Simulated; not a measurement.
## Electron–phonon scattering in ScSiB in the AlB2 type

Question: is the lattice of ScSiB in the AlB2 type stable, and if so, what are its coupling constant and resistivity?

Program: an electronic-structure code. Level of theory: DFT PBE, scalar-relativistic, plane waves, PAW; PAW set soft_1. Results are calculated unless marked as measured.

The structure was built from a prototype and need not be the compound's stable phase.

## Step 1: The structure

Symmetry: P-6m2, No. 187, hexagonal system. The conventional cell has a = 3.853 Å, b = 3.853 Å, c = 4.046 Å, α = 90.00°, β = 90.00°, γ = 120.00°. Nearest to Sc lie 6 B at 3.01 Å and 6 Si at 3.01 Å. Nearest to B lie 3 Si at 2.22 Å and 6 Sc at 3.01 Å. Nearest to Si lie 3 B at 2.22 Å and 6 Sc at 3.01 Å. Farther neighbours are not listed.

## Step 2: Rough relaxation

The start is far from rest, so a relaxation with loose thresholds does the first part.

Input file input.yaml:

```yaml
crystal:
  lattice:
    - [3.85342, 0.0, 0.0]
    - [-1.92671, 3.33716, 0.0]
    - [0.0, 0.0, 4.04609]
  atoms:
    - { symbol: Sc, position: [0.0, 0.0, 0.0] }
    - { symbol: B, position: [0.33333333, 0.66666667, 0.5] }
    - { symbol: Si, position: [0.66666667, 0.33333333, 0.5] }
kpoints:
  mp_grid: { grid: [6, 6, 6] }
hamiltonian:
  xc: pbe
  pseudopotentials: { kind: paw, paw: { folder: soft_1 } }
scf:
  occupations: { method: gaussian, width: 0.1 }
output:
  forces: true
  stress: true
  eigenvalues: true
relax:
  adjacent_minimum: "off"
  f_tol: 0.05
  max_steps: 80
  cell: { stress_tol: 0.5 }
```

On the command line:

```bash
$ dft run input.yaml --threads 4 --pin off --max-ram 12288MiB --backend cpu --events-out ev --progress --plain --runs-dir out
```

Numbers of over 12 decimals in the logs are rounded to 6 here.

Log:

```text
The last accepted step is kept in <dir> (removed where the run ends without a failure and the disk answers)
Engine: dft, x86_64-unknown-linux-gnu
Pseudopotentials: kind: paw
Pseudopotential: Sc, paw, valence charge 11, recommended cutoff 420 eV (normal), soft_1/Sc.paw
Pseudopotential: B, paw, valence charge 3, recommended cutoff 420 eV (normal), soft_1/B.paw
Pseudopotential: Si, paw, valence charge 4, recommended cutoff 420 eV (normal), soft_1/Si.paw
Functional definition: PBE
  parameter kappa = 0.804
  parameter beta = 0.066725
  exchange = pbe_x(kappa = kappa, mu = beta*pi^2/3)
  correlation = pbe_c(beta = beta)
Crystal: 3 atoms, lattice volume = 52.031 Å³
Basis set: ecut = 420 eV, 1021 PW (Γ), exchange–correlation on 54×54×60 points (8 copies of the dense FFT grid, shifted against one another)
Bands: 13, of which v1, the nominal top of the filled ones, is band 9 counted from 1 (8 counted from 0)
Symmetry: 12 space group operations
Space group: P-6m2 (ITA 187), of the structure as read, at distance tolerance 3.7e-5 Å
k-points: 28 of 216 (time reversal used)
Non-local potential: Sc, projectors of the file, l = 0: 3, l = 1: 2, l = 2: 3, l = 3: 1
Non-local potential: B, projectors of the file, l = 0: 2, l = 1: 2, l = 2: 1
Non-local potential: Si, projectors of the file, l = 0: 2, l = 1: 2, l = 2: 1
PAW form: soft (Blöchl's): semilocal exchange-correlation on the pseudo side does not see the compensation charge
PAW one-centre angular grid: Sc, 590 points (default); XC on 64 Gauss nodes
PAW one-centre angular grid: B, 110 points (default); XC on 64 Gauss nodes
PAW one-centre angular grid: Si, 110 points (default); XC on 64 Gauss nodes
Initial density: superposition of atomic densities (chi_scale 0.1, normalization cell, long waves kept (reshape's long-wave potential 0.00 eV rms))
Initial wavefunctions: pseudopotential atomic-orbital guess
Functional: x = pbe(κ = 0.804, μ = 0.219515), c = pbe(β = 0.066725)
SCF iter   1: F=—  HF=-2928.397838 eV  |F-HF|=—  |Δ(HF+E_count)|=         —  Δρ=3.13e-2  dr2=8.33e-1  ethr=3.10e-3  ⟨swp⟩=5.4  Hψ=2025  notcnv=0
preconditioner: auto → none  [metal: Δε(μ)=0.068 eV  Ē_g=6.555 eV  σ=0.100 eV  W_gap=0.34  n_scr=8 (ndim 8)  ℏωp=16.3 eV  f_vac=0.000  D(μ)=1.36/eV (n_scr^D=8)  sad-step TF]
SCF iter   2: F=—  HF=-2928.290650 eV  |F-HF|=—  |Δ(HF+E_count)|=   1.07e-1  Δρ=1.90e-2  dr2=3.06e-1  ethr=3.10e-3  ⟨swp⟩=1.3  Hψ=597  notcnv=0
SCF iter   3: F=—  HF=-2928.231322 eV  |F-HF|=—  |Δ(HF+E_count)|=   5.93e-2  Δρ=2.65e-3  dr2=5.10e-3  ethr=1.70e-3  ⟨swp⟩=2.1  Hψ=580  notcnv=0
SCF iter   4: F=—  HF=-2928.229570 eV  |F-HF|=—  |Δ(HF+E_count)|=   1.75e-3  Δρ=5.42e-4  dr2=2.61e-4  ethr=2.84e-5  ⟨swp⟩=2.6  Hψ=667  notcnv=0
SCF iter   5: F=—  HF=-2928.229559 eV  |F-HF|=—  |Δ(HF+E_count)|=   1.07e-5  Δρ=1.51e-4  dr2=1.63e-5  ethr=1.45e-6  ⟨swp⟩=2.3  Hψ=475  notcnv=0
SCF iter   6: F=—  HF=-2928.229546 eV  |F-HF|=—  |Δ(HF+E_count)|=   1.31e-5  Δρ=3.50e-5  dr2=6.73e-7  ethr=9.06e-8  ⟨swp⟩=2.0  Hψ=489  notcnv=0
SCF iter   7: F=-2928.229546 eV  HF=-2928.229546 eV  |F-HF|=2.73e-9  |Δ(HF+E_count)|=   1.08e-8  Δρ=6.85e-6  dr2=1.58e-8  ethr=5.56e-10  ⟨swp⟩=5.1  Hψ=1615  notcnv=0
SCF 1 converged in 7 iterations: F = -2928.229546 eV  dr2 = 1.58e-8
  greatest PAW one-centre occupation: 0.998 electrons in one spin orbital (limit 2), on the Sc atom at site 0 (counted from 0), in its partial waves of l = 0
relax step   1: F+E_penalty+E_count = -2928.22954607 eV  Δ(F+E_penalty+E_count) = +0.000e0 eV  max|allowed force component| = 1.141e-16 eV/Å  Δτ_max = 0.0000 Å  P = -23.694 GPa  Ω = 52.031 Å³  (7 SCF iters, dr2 threshold 1.00e-7 eV, accepted)
Crystal: 3 atoms, lattice volume = 45.304 Å³
Basis set: ecut = 420 eV, 889 PW (Γ), exchange–correlation on 54×54×60 points (8 copies of the dense FFT grid, shifted against one another)
Initial density: handed on by an earlier stage of this run
Initial wavefunctions: those handed on with the density
iter 1 solved again at ethr=4.56e-4 eV; its pass at ethr=3.10e-3 eV (dr2=8.21e-2 eV) is discarded
SCF iter   1: F=—  HF=-2929.148776 eV  |F-HF|=—  |Δ(HF+E_count)|=         —  Δρ=1.04e-2  dr2=8.35e-2  ethr=4.56e-4  ⟨swp⟩=1.0  Hψ=2545  notcnv=0
preconditioner: auto → none  [metal: Δε(μ)=0.014 eV  Ē_g=7.047 eV  σ=0.100 eV  W_gap=0.08  n_scr=8 (ndim 8)  ℏωp=17.4 eV  f_vac=0.000  D(μ)=1.13/eV (n_scr^D=8)]
SCF iter   2: F=—  HF=-2929.133207 eV  |F-HF|=—  |Δ(HF+E_count)|=   1.56e-2  Δρ=5.96e-3  dr2=3.30e-2  ethr=4.56e-4  ⟨swp⟩=2.1  Hψ=616  notcnv=0
SCF iter   3: F=—  HF=-2929.125498 eV  |F-HF|=—  |Δ(HF+E_count)|=   7.71e-3  Δρ=1.90e-3  dr2=1.74e-3  ethr=1.83e-4  ⟨swp⟩=2.1  Hψ=646  notcnv=0
SCF iter   4: F=—  HF=-2929.124937 eV  |F-HF|=—  |Δ(HF+E_count)|=   5.61e-4  Δρ=6.81e-4  dr2=1.63e-4  ethr=9.68e-6  ⟨swp⟩=1.8  Hψ=526  notcnv=0
SCF iter   5: F=—  HF=-2929.124846 eV  |F-HF|=—  |Δ(HF+E_count)|=   9.13e-5  Δρ=9.54e-5  dr2=2.65e-6  ethr=9.08e-7  ⟨swp⟩=2.4  Hψ=499  notcnv=0
SCF iter   6: F=-2929.124845 eV  HF=-2929.124845 eV  |F-HF|=1.08e-8  |Δ(HF+E_count)|=   9.90e-7  Δρ=1.20e-5  dr2=3.74e-8  ethr=1.67e-9  ⟨swp⟩=5.2  Hψ=1673  notcnv=0
SCF 2 converged in 6 iterations: F = -2929.124845 eV  dr2 = 3.74e-8
relax step   2: F+E_penalty+E_count = -2929.12484472 eV  Δ(F+E_penalty+E_count) = -8.953e-1 eV  max|allowed force component| = 7.710e-17 eV/Å  Δτ_max = 0.0000 Å  P = -16.405 GPa  Ω = 45.304 Å³  energy of the carried Pulay correction = +1.266e-3 eV  (6 SCF iters, dr2 threshold 3.00e-7 eV, accepted)
Crystal: 3 atoms, lattice volume = 39.651 Å³
Basis set: ecut = 420 eV, 775 PW (Γ), exchange–correlation on 54×54×60 points (8 copies of the dense FFT grid, shifted against one another)
iter 1 solved again at ethr=7.69e-4 eV; its pass at ethr=3.10e-3 eV (dr2=1.38e-1 eV) is discarded
SCF iter   1: F=—  HF=-2929.532650 eV  |F-HF|=—  |Δ(HF+E_count)|=         —  Δρ=1.44e-2  dr2=1.40e-1  ethr=7.69e-4  ⟨swp⟩=1.0  Hψ=2550  notcnv=0
preconditioner: auto → none  [metal: Δε(μ)=0.093 eV  Ē_g=7.743 eV  σ=0.100 eV  W_gap=0.48  n_scr=8 (ndim 8)  ℏωp=18.6 eV  f_vac=0.000  D(μ)=0.90/eV (n_scr^D=2)]
SCF iter   2: F=—  HF=-2929.505112 eV  |F-HF|=—  |Δ(HF+E_count)|=   2.75e-2  Δρ=8.08e-3  dr2=5.06e-2  ethr=7.69e-4  ⟨swp⟩=2.5  Hψ=630  notcnv=0
SCF iter   3: F=—  HF=-2929.492106 eV  |F-HF|=—  |Δ(HF+E_count)|=   1.30e-2  Δρ=1.77e-3  dr2=1.03e-3  ethr=2.81e-4  ⟨swp⟩=2.0  Hψ=689  notcnv=0
SCF iter   4: F=—  HF=-2929.491498 eV  |F-HF|=—  |Δ(HF+E_count)|=   6.08e-4  Δρ=4.21e-4  dr2=4.84e-5  ethr=5.74e-6  ⟨swp⟩=2.6  Hψ=556  notcnv=0
SCF iter   5: F=—  HF=-2929.491463 eV  |F-HF|=—  |Δ(HF+E_count)|=   3.53e-5  Δρ=4.86e-5  dr2=4.76e-7  ethr=2.69e-7  ⟨swp⟩=2.3  Hψ=496  notcnv=0
SCF iter   6: F=-2929.491463 eV  HF=-2929.491463 eV  |F-HF|=9.40e-9  |Δ(HF+E_count)|=   2.72e-8  Δρ=8.86e-6  dr2=1.64e-8  ethr=1.67e-9  ⟨swp⟩=5.3  Hψ=1658  notcnv=0
SCF 3 converged in 6 iterations: F = -2929.491463 eV  dr2 = 1.64e-8
relax step   3: F+E_penalty+E_count = -2929.49146304 eV  Δ(F+E_penalty+E_count) = -3.666e-1 eV  max|allowed force component| = 8.635e-17 eV/Å  Δτ_max = 0.0000 Å  P = -1.303 GPa  Ω = 39.651 Å³  energy of the carried Pulay correction = +2.474e-3 eV  (6 SCF iters, dr2 threshold 3.00e-7 eV, accepted)
[...]
relax step   4: F+E_penalty+E_count = -2929.49375726 eV  Δ(F+E_penalty+E_count) = -2.294e-3 eV  max|allowed force component| = 8.943e-17 eV/Å  Δτ_max = 0.0000 Å  P = +0.295 GPa  Ω = 39.104 Å³  energy of the carried Pulay correction = +2.598e-3 eV  (6 SCF iters, dr2 threshold 3.00e-7 eV, accepted)
Basis set: ecut = 420 eV, 775 PW (Γ), exchange–correlation on 48×48×54 points (8 copies of the dense FFT grid, shifted against one another)
Initial wavefunctions: pseudopotential atomic-orbital guess (no wavefunctions were taken with the density)
iter 1 solved again at ethr=6.00e-8 eV; its pass at ethr=3.10e-3 eV (dr2=1.08e-5 eV) is discarded
SCF iter   1: F=—  HF=-2929.492355 eV  |F-HF|=—  |Δ(HF+E_count)|=         —  Δρ=1.76e-4  dr2=1.17e-6  ethr=6.00e-8  ⟨swp⟩=3.1  Hψ=3161  notcnv=0
preconditioner: auto → none  [metal: Δε(μ)=0.002 eV  Ē_g=7.688 eV  σ=0.100 eV  W_gap=0.01  n_scr=8 (ndim 8)  ℏωp=18.8 eV  f_vac=0.000  D(μ)=0.98/eV (n_scr^D=8)]
SCF iter   2: F=—  HF=-2929.492364 eV  |F-HF|=—  |Δ(HF+E_count)|=   8.89e-6  Δρ=9.01e-5  dr2=3.33e-7  ethr=6.50e-9  ⟨swp⟩=2.5  Hψ=572  notcnv=0
SCF iter   3: F=—  HF=-2929.492366 eV  |F-HF|=—  |Δ(HF+E_count)|=   2.23e-6  Δρ=5.34e-6  dr2=1.30e-8  ethr=1.85e-9  ⟨swp⟩=2.1  Hψ=509  notcnv=0
iter 4 did not close the SCF: its close was put off for the readings that it lacked (scf_convergence_deferred on its scf_iter line)
SCF iter   4: F=-2929.492366 eV  HF=-2929.492366 eV  |F-HF|=1.55e-10  |Δ(HF+E_count)|=  3.47e-10  Δρ=8.86e-7  dr2=8.71e-11  ethr=7.21e-11  ⟨swp⟩=2.0  Hψ=494  notcnv=0
iter 5 did not close the SCF: its close was put off for the readings that it lacked (scf_convergence_deferred on its scf_iter line)
SCF iter   5: F=-2929.492366 eV  HF=-2929.492366 eV  |F-HF|=9.09e-13  |Δ(HF+E_count)|=  1.56e-10  Δρ=1.11e-7  dr2=2.06e-12  ethr=1.00e-12  ⟨swp⟩=2.5  Hψ=606  notcnv=0
SCF iter   6: F=-2929.492366 eV  HF=-2929.492366 eV  |F-HF|=4.55e-13  |Δ(HF+E_count)|=  2.73e-12  Δρ=2.66e-8  dr2=2.04e-13  ethr=1.00e-12  ⟨swp⟩=1.0  Hψ=840  notcnv=0
SCF 5 converged in 6 iterations: F = -2929.492366 eV  dr2 = 2.04e-13
relax step   5: F+E_penalty+E_count = -2929.49236646 eV  Δ(F+E_penalty+E_count) = +1.391e-3 eV  max|allowed force component| = 6.168e-17 eV/Å  Δτ_max = 0.0000 Å  P = +0.274 GPa  Ω = 39.104 Å³  stress off target by 3.23e-1 GPa  SCF on the basis re-selected at this cell (its energy is not comparable with the rows above)  (6 SCF iters)
basis re-selected at this cell: Δ(F+E_penalty+E_count) = +1.391e-3 eV, ΔP = -0.022 GPa vs the last step (what re-selecting the basis moved, of the pressure what is left beyond the Pulay correction that the steps carried, after the strain that the cell walked since its last selection, with what the two solves' SCF thresholds leave and, on support functions, any second-order correction that the steps lacked; it is no measure of the basis error at this ecutwfc). The dense FFT grid was sized anew with the basis: this SCF ran on 24×24×27 points, the steps before it on 27×27×30, so part of this shift can come from that change (see relax.cell in the input reference). [rest of the remark cut]
SCF converged after 6 iterations
Free energy (F): -2929.492366 eV
Harris-Foulkes:  -2929.492366 eV  (|F-HF|=4.55e-13)
Internal energy: -2929.487486 eV  (E = F + TS)
E sigma→0 (E₀):  -2929.489926 eV
Entropy (-TS):   -0.004880 eV (-1.627 meV/atom)
Fermi energy:    11.986798 eV
--- Per-component energies (eV) ---
  E_band       = -103.273866
  E_kinetic    = 302.745971
  E_local      = -815.531035  (includes V_loc(G=0)·N_el)
  E_nonlocal   = 172.408188
  E_hartree    = 304.910963
  E_xc         = -177.742107
  E_vxc        = -195.488368  (∫ρ·V_xc dr)
  E_paw        = -1580.611610  (= ΣΔE_a)
  E_vpaw       = -177.230626  (= ΣTr[D̂ρ^β])
  E_aug_tail   = 0.000089  (compensation charges beyond the density's cutoff)
  E_ewald      = -1135.667944
  E_smearing   = -0.004880  (= −TS)
  E_closure    = -0.000000  (closes the sum)
  Σ components = -2929.492366   (vs F -2929.492366, Δ=0.00e0)
--- Forces (eV/Å), atoms counted from 1 ---
  atom   1  Sc     0.00000000     0.00000000     0.00000000
  atom   2  B      0.00000000    -0.00000000    -0.00000000
  atom   3  Si    -0.00000000     0.00000000     0.00000000
  max |Σ_I F_I| component: 4.63e-17 eV/Å
--- Stress (GPa, compression-positive) ---
        0.249259       0.000000      -0.000000
        0.000000       0.249259      -0.000000
       -0.000000      -0.000000       0.323045
  P = ⅓ Tr σ = 0.2739 GPa (2.739 kbar)
--- Band table (eV; the first three rows and the last of 28) ---
  k-point 0: bands = [... 5 lower, 9.1702, 9.4195, 9.4195, 10.4526, 14.3135, 14.3135, 14.4014, 14.4014]
  k-point 1: bands = [... 5 lower, 7.6712, 9.5849, 9.5849, 11.8137, 13.1393, 13.1393, 14.6385, 14.6385]
  k-point 2: bands = [... 5 lower, 6.0002, 9.9877, 9.9877, 12.3425, 12.3425, 13.3015, 13.6848, 13.6848]
  k-point 27: bands = [... 5 lower, 3.5248, 6.3010, 8.9350, 9.2455, 14.6589, 15.2610, 15.4440, 15.8534]
--- Relaxed structure (4 steps of the walk, 4 accepted, 1 SCFs on fresh bases) ---
  F+E_penalty+E_count = -2929.49236646 eV   max|allowed force component| = 6.168e-17 eV/Å   (the final SCF, on the basis selected at the relaxed cell)
  cell:  # Å, volume = 39.1036 Å³
    - [3.472662, -4.227264668036411e-17, 0.0]
    - [-1.736331, 3.007414, 0.0]
    - [0.0, 0.0, 3.744215]
  atoms:
    - { symbol: Sc, position: [0, 0, 0.0] }
    - { symbol: B, position: [0.333333, 0.666667, 0.500000] }
    - { symbol: Si, position: [0.666667, 0.333333, 0.500000] }
```

Wall time 3.6 s (4 threads of INTEL XEON PLATINUM 8581C at 2.10GHz (Emerald Rapids), shared host); peak memory 0.42 GiB.

Step by step:

| step | energy less that of the first step (eV) | largest force component (eV/Å) | pressure (GPa) | volume (Å³) |
| --- | --- | --- | --- | --- |
| 1 | 0.0000 | 0.0000 | -23.69 | 52.03 |
| 2 | -0.8953 | 0.0000 | -16.40 | 45.30 |
| 3 | -1.2619 | 0.0000 | -1.30 | 39.65 |
| 4 | -1.2642 | 0.0000 | 0.30 | 39.10 |
| 5* | -1.2628 | 0.0000 | 0.27 | 39.10 |

Relaxation steps marked * repeat the geometry before them on a plane-wave basis chosen anew for their cell, so energy and pressure can jump there.

The run keeps the 12 symmetry operations that it works with, so distortions that break them were not tested.

| conventional cell, symmetrised | before | after | change |
| --- | --- | --- | --- |
| a (Å) | 3.853 | 3.473 | -9.9 % |
| b (Å) | 3.853 | 3.473 | -9.9 % |
| c (Å) | 4.046 | 3.744 | -7.5 % |
| volume (Å³/atom) | 17.34 | 13.03 | -24.8 % |

The relaxed structure:

```cif
data_structure
_symmetry_space_group_name_H-M 'P 1'
_symmetry_Int_Tables_number 1
_cell_length_a 3.4727
_cell_length_b 3.4727
_cell_length_c 3.7442
_cell_angle_alpha 90.000
_cell_angle_beta 90.000
_cell_angle_gamma 120.000
_cell_volume 39.10
loop_
_atom_site_label
_atom_site_type_symbol
_atom_site_fract_x
_atom_site_fract_y
_atom_site_fract_z
_atom_site_occupancy
Sc1 Sc 0.00000 0.00000 0.00000 1
B2 B 0.33333 0.66667 0.50000 1
Si3 Si 0.66667 0.33333 0.50000 1
```

This step gave:

- pressure: 0.2739 GPa
- volume per atom: 13.03 Å³/atom
- metallic on mesh: yes
- gap on the k-mesh: 0 eV

The largest force is now zero by symmetry and the largest stress component 0.32 GPa.

## Step 3: Relaxing cell and atoms

The structure is brought to rest under this functional.

input.yaml, the sections that differ from step 2:

```yaml
crystal:
  lattice:
    - [3.4726620727, 0.0, 0.0]
    - [-1.7363310363, 3.0074135737, 0.0]
    - [0.0, 0.0, 3.744214679]
  atoms:
    - { symbol: Sc, position: [0.0, 0.0, 0.0] }
    - { symbol: B, position: [0.3333333333, 0.6666666667, 0.5] }
    - { symbol: Si, position: [0.6666666667, 0.3333333333, 0.5] }
kpoints:
  mp_grid: { grid: [12, 12, 8] }
relax:
  adjacent_minimum: "off"
  f_tol: 0.005
  max_steps: 80
  cell: { stress_tol: 0.05 }
# hamiltonian, scf, output: as in step 2
```

Log:

```text
[the first part of the log is left out]
  E_vxc        = -195.431155  (∫ρ·V_xc dr)
  E_paw        = -1580.607972  (= ΣΔE_a)
  E_vpaw       = -177.226265  (= ΣTr[D̂ρ^β])
  E_aug_tail   = 0.000089  (compensation charges beyond the density's cutoff)
  E_ewald      = -1135.038057
  E_smearing   = -0.001769  (= −TS)
  E_closure    = -0.000000  (closes the sum)
  Σ components = -2929.515846   (vs F -2929.515846, Δ=0.00e0)
[...]
--- Stress (GPa, compression-positive) ---
       -0.006901      -0.000000       0.000000
       -0.000000      -0.006901       0.000000
        0.000000       0.000000       0.003266
  P = ⅓ Tr σ = -0.0035 GPa (-0.035 kbar)
--- Band table (eV; the first three rows and the last of 95) ---
[...]
--- Relaxed structure (3 steps of the walk, 3 accepted, 1 SCFs on fresh bases) ---
[...]
cell:  # Å, volume = 39.1687 Å³
    - [3.474542, -2.8883064602459082e-11, 0.0]
    - [-1.737271, 3.009041, 0.0]
    - [0.0, 0.0, 3.746396]
  atoms:
    - { symbol: Sc, position: [0, 0, 0.0] }
    - { symbol: B, position: [0.333333, 0.666667, 0.5] }
    - { symbol: Si, position: [0.666667, 0.333333, 0.5] }
```

Run time: 5.8 s. Hardware: 4 threads; peak memory 0.48 GiB; 21 s of CPU time.

Little changed from the start: no atom moved by 0.005 Å and no cell edge by 0.1 %.

Numbers from this step:

```
pressure        : -0.003512 GPa
volume per atom : 13.06 Å³/atom
```

The largest force is now zero by symmetry and the largest stress component 0.0069 GPa.

## Step 4: Tight relaxation

No force is left; the cell is relaxed once more with another smearing and tight thresholds.

input.yaml, the sections that differ from step 3:

```yaml
crystal:
  lattice:
    - [3.4745415917, 0.0, 0.0]
    - [-1.7372707958, 3.0090412849, 0.0]
    - [0.0, 0.0, 3.7463957518]
  atoms:
    - { symbol: Sc, position: [0.0, 0.0, 0.0] }
    - { symbol: B, position: [0.3333333333, 0.6666666667, 0.5] }
    - { symbol: Si, position: [0.6666666667, 0.3333333333, 0.5] }
kpoints:
  mp_grid: { grid: [9, 9, 8] }
scf:
  occupations: { method: methfessel_paxton, width: 0.2 }
relax:
  adjacent_minimum: "off"
  f_tol: 0.001
  max_steps: 60
  cell: { stress_tol: 0.01 }
# hamiltonian, output: as in step 3
```

Log:

```text
[the first part of the log is left out]
  E_vxc        = -195.442677  (∫ρ·V_xc dr)
  E_paw        = -1580.607704  (= ΣΔE_a)
  E_vpaw       = -177.226323  (= ΣTr[D̂ρ^β])
  E_aug_tail   = 0.000089  (compensation charges beyond the density's cutoff)
  E_ewald      = -1135.343281
  E_smearing   = 0.000530  (= −TS)
  E_closure    = -0.000000  (closes the sum)
  Σ components = -2929.511145   (vs F -2929.511145, Δ=0.00e0)
[...]
--- Stress (GPa, compression-positive) ---
        0.009223      -0.000000       0.000000
       -0.000000       0.009223       0.000000
        0.000000       0.000000       0.002281
  P = ⅓ Tr σ = 0.0069 GPa (0.069 kbar)
--- Band table (eV; the first three rows and the last of 60) ---
[...]
--- Relaxed structure (3 steps of the walk, 3 accepted, 1 SCFs on fresh bases) ---
[...]
cell:  # Å, volume = 39.1367 Å³
    - [3.476747, -2.888579395634463e-11, 0.0]
    - [-1.738374, 3.010951, 0.0]
    - [0.0, 0.0, 3.738589]
  atoms:
    - { symbol: Sc, position: [0, 0, 0.0] }
    - { symbol: B, position: [0.333333, 0.666667, 0.5] }
    - { symbol: Si, position: [0.666667, 0.333333, 0.5] }
```

The job ended after 3.8 s (4 threads; peak memory 0.41 GiB).

Relaxation path:

| step | energy less that of the first step (eV) | largest force component (eV/Å) | pressure (GPa) | volume (Å³) |
| --- | --- | --- | --- | --- |
| 1 | 0.0000 | 0.0000 | 0.00 | 39.17 |
| 2 | -0.0001 | 0.0000 | 0.10 | 39.11 |
| 3 | -0.0001 | 0.0000 | 0.01 | 39.14 |
| 4 | -0.0001 | 0.0000 | 0.01 | 39.14 |

The log counts 1 steps on a newly chosen plane-wave basis, not all of them marked here; energy and pressure can jump at such steps.

| conventional cell, symmetrised | before | after | change |
| --- | --- | --- | --- |
| a (Å) | 3.475 | 3.477 | +0.1 % |
| b (Å) | 3.475 | 3.477 | +0.1 % |
| c (Å) | 3.746 | 3.739 | -0.2 % |
| volume (Å³/atom) | 13.06 | 13.05 | -0.1 % |

Final coordinates:

```
Sc B Si
1.0
     3.47675    0.00000    0.00000
    -1.73837    3.01095    0.00000
     0.00000    0.00000    3.73859
Sc B Si
1 1 1
Direct
  0.00000 0.00000 0.00000
  0.33333 0.66667 0.50000
  0.66667 0.33333 0.50000
```

Numbers from this step:

| Quantity | Value |
| --- | --- |
| pressure | 0.006909 GPa |
| volume per atom | 13.05 Å³/atom |

The largest force is now zero by symmetry and the largest stress component 0.0092 GPa, small enough for phonons.

[end of part 1 of 3]

[Logs are printed without paths, hosts, clocks, repeated set-up lines and the standing remarks that a program may print on its own settings, such as how far it seeks lower states.]

[Hosts, paths, dates, database ids (printed as entryN), source tags and the programs' standing remarks are cut or masked in the printed files.]
